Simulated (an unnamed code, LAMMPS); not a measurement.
# Electronic structure of glassy 72SiO2-17Al2O3-6BaO-6ZnO (mol %) (116 atoms), part 2 of 2

What does DFT give for glassy 72SiO2-17Al2O3-6BaO-6ZnO (mol %) (116 atoms) as built?

unnamed code; Kohn-Sham DFT, PBE, PAW (set soft_2), plane waves.

The cell: 26 Si, 12 Al, 2 Ba, 2 Zn and 74 O. The quench rate of 50 K/ps far exceeds what a furnace or splat quench reaches. The starting topology of bonds comes from the classical model. Sampling is at Γ alone, for a cell whose shortest periodic width is 11 Å. Spin–orbit coupling is left out.

So far. Step 3 (Plane-wave single point): Between -26 and -10 eV lie 165 more states.

## Step 3: Plane-wave single point (continued)

Valence density in the bc plane at fractional x = 0.526, with atoms of Si and Al and Ba and O within 0.2 Å of it. It is the smooth field of the valence electrons, not physical close to the nuclei.

Ten steps, logarithmic in the rise over the least value, from '_' (0.0 e/Å³) to '@' (6.4 e/Å³), each cell a mean:
```
::------::..::::::::..--**%%@@@@**--....::::....______________..
==**##**==::......__..::++%%@@%%**--::..::::....______________::
##@@@@%%++::..________..--++**++==::....................____..--
**%%@@%%++--::::::....__..::::::::::....____..::========::....--
--++**++----==++++==--........::----::..__..::++********==::..::
..::::::::--++####**==::......::------..__..--****++++**++--..__
..........::==**##**==--::....::----::..__..--++**++****++--..__
::::::......::========------::::::::::......::==++****++--::..::
++====::......::::--==++####**==::::----==--::::::----::....::==
****++--::::......::==##@@@@%%++----==**##**==::..________..--++
++++==----==----::::==**@@@@##++----++##@@%%++--..________..::==
--------==++++==--::--==++++==::..::==**####++--......______..::
::::::--==++++==--....::::::....__..::======----::::::..____....
____....::------::......::::......::--------::::------::..______
________....::::::..::--====--::--++**++==--::::::::::..________
______..::--==--::::::--======--==**##**==::............________
____..--**%%%%**--::..::--====--==++**++--..__________....::....
____::==%%@@@@%%==::....::----::::--==--::..__________..::--::..
..__..--**%%%%**==..__..::--==------==--::..________....::----::
......::--====--::....::--======--======--::::::--::::..::::::::
----::..........____..::--====--::--------::--++++==--::....::::
++==--..______..........::::::........::::::==++**++--::..::::==
====--::......::::::....::----::....__....::--======::....::--==
----::::....::----::::::==**##**==::........::::::....____..::::
```
Columns run along b (11.3 Å), rows up along c (11.3 Å). Atoms in or near the plane, at fractional coordinates: Si at (0.50, 0.26), Al at (0.32, 0.44), Ba at (0.80, 0.75), O at (0.40, 0.58), O at (0.45, 0.95), O at (0.06, 0.87), O at (0.18, 0.26).

Electrostatic potential energy in the bc plane at fractional x = 0.526, with atoms of Si and Al and Ba and O within 0.2 Å of it. With pseudopotentials it is smooth inside the atoms' cores, unlike the true potential.

Ten even steps from '0' (-36 eV) to '9' (11 eV), each cell a mean:
```
99888999999971016999999999999999
86468999999982016899999999999999
50017999999998678889999888888999
61027899999999988899998765567899
98778888899999999999987410025789
99988884257889999999986200003789
99999986455678999999986300004789
99999998753578888889988632246899
88889999866644687788898877778999
65678999888400177786458988899998
63358999888510388882017899999998
75568888765667899986347899999998
88889887566558999987545799999999
99999997567658999998656899999999
99999998655578999877888999999999
99999999888889877646999999999999
99997337999998511268999999999999
99993003999997200048999999999999
99996226999997400168999999999999
88999999999998766789999999998767
68999999999999999999988888987545
68999999999999999999876678887545
78999999999888999999876788988666
89989999999987579999988889998888
```
Columns run along b (11.3 Å; values clipped at the 3rd and 97th percentile), rows up along c (11.3 Å). Atoms in or near the plane, at fractional coordinates: Si at (0.50, 0.26), Al at (0.32, 0.44), Ba at (0.80, 0.75), O at (0.40, 0.58), O at (0.45, 0.95), O at (0.06, 0.87), O at (0.18, 0.26).

Mean Löwdin charges: Al +1.36, Ba +1.88, O -0.83, Si +1.75, Zn +1.49 e (they miss 1.2 % of the electrons, so they add up to more than the cell's charge).

## Step 4: Structure statistics

Bonds and neighbours are counted at the geometry of the runs.

Density 3.01 g/cm³, 12.59 Å³ an atom.

Pair distribution functions g(r), in bins of 0.2 Å:

```
r (Å)  total   O-O   O-Si  O-Al  O-Ba  O-Zn  Si-Si
 1.40   0.04  0.00   0.14  0.00  0.00  0.00   0.00
 1.60   3.13  0.00  10.29  1.42  0.00  0.00   0.00
 1.80   1.45  0.00   1.50  7.58  0.00  1.11   0.00
 2.00   0.20  0.00   0.00  0.85  0.00  3.89   0.00
 2.20   0.04  0.00   0.00  0.00  0.00  1.67   0.00
 2.40   0.19  0.42   0.00  0.00  0.00  0.67   0.00
 2.60   1.49  3.45   0.00  0.39  0.55  0.61   0.00
 2.80   1.18  2.46   0.11  0.25  1.55  0.51   0.42
 3.00   0.91  1.00   0.33  0.57  1.73  0.43   2.65
 3.20   1.21  1.29   0.62  0.78  1.16  0.38   2.73
 3.40   0.84  0.57   1.19  0.62  0.70  1.05   0.29
 3.60   0.91  0.77   1.19  1.23  0.92  0.60   0.26
 3.80   1.07  0.60   1.50  1.54  1.35  1.09   0.60
 4.00   1.09  0.56   1.72  1.52  1.48  1.01   0.85
 4.20   1.25  0.55   1.92  1.90  1.11  1.79   2.04
 4.40   1.04  0.71   1.17  1.66  0.99  1.01   1.33
 4.60   0.96  1.12   0.83  0.59  1.09  1.50   1.29
 4.80   0.99  1.42   0.62  0.63  0.85  1.02   0.82
 5.00   1.00  1.48   0.58  0.57  1.42  0.63   1.18
 5.20   1.02  1.41   0.64  0.58  1.44  0.73   1.15
 5.40   1.04  1.23   0.82  0.78  1.35  0.81   0.65
 5.60   1.01  0.97   1.07  1.09  0.76  0.75   0.72
```

Local excerpt of 14 atoms (numbers count through the whole input) about Si8, which bears the longest force; x, y, z are measured from there.

```
atom      x      y      z  distance (Å)  Löwdin charge (e)     Fx     Fy  Fz (eV/Å)
 Si8   0.00   0.00   0.00          0.00               1.77   5.12   0.78       0.02
 O52  -0.98   0.17  -1.15          1.52              -0.85  -2.63  -0.90      -0.70
 O94  -0.51   0.81   1.24          1.57              -0.79  -0.70   1.15       2.54
 O62   0.43  -1.49   0.38          1.60              -0.80  -0.95  -2.12       0.28
O113   1.53   0.53  -0.67          1.76              -0.83  -1.38   0.84      -0.01
 Si1   1.76  -1.91   1.23          2.88               1.78   0.21   2.29      -0.47
Al27  -1.40   0.63  -2.66          3.07               1.38   0.48   1.56      -0.91
 O46   2.92  -0.99   0.56          3.13              -0.80   1.20  -1.88       0.87
Si21   3.14   0.01  -0.65          3.21               1.75  -2.22   1.68       1.60
Si26  -1.31   1.81   2.30          3.21               1.73   0.05  -1.54      -1.52
 O88  -2.97  -1.15   0.89          3.31              -0.82  -0.62   2.13      -0.18
 O75   1.44  -1.33   2.72          3.36              -0.81  -1.62   0.97       1.73
O110  -0.20   2.16  -2.74          3.50              -0.81  -1.24  -0.71       0.70
 O74  -0.24  -0.51  -3.53          3.58              -0.79  -1.04  -1.14      -0.37
```

## Step 5: What came out

| Quantity | Value |
| --- | --- |
| free energy per atom | -720.9183 eV/atom |
| pressure | 4.342 GPa |
| r.m.s. force component | 1.331 eV/Å |
| gap (highest filled to lowest empty level) | 2.724 eV |
| wall time of the 1 DFT run | 9.2 s |

**Reading.** Between filled and empty levels lie 2.72 eV (at Γ alone); a semilocal functional tends to put such gaps too low. In a disordered cell it changes from sample to sample, and tail or defect levels can set it.

Caveats: The force components of 1.3 eV/Å r.m.s. come partly from thermal motion and partly from the difference between the classical potential and DFT. The pressure of 4.3 GPa is that of one thermal frame, in which the classical model's bond lengths enter as well as the volume, without the kinetic term.

Measured cost of this study's runs, whether or not they are used above (BaAl6ZnSi13O37, 116 atoms), on shared hosts:

| program | run | level | k-mesh | cutoff | hardware | wall time |
| --- | --- | --- | --- | --- | --- | --- |
| unnamed code | SCF and DOS | PBE | 1×1×1 | 420 eV | 8 threads of Intel Xeon Platinum 8488C (Sapphire Rapids) | 9.2 s |

[Logs are printed without paths, hosts, clocks, repeated set-up lines and the standing remarks that a program may print on its own settings, such as how far it seeks lower states.]

[Hosts, paths, dates, database ids (printed as entryN), source tags and the programs' standing remarks are cut or masked in the printed files.]
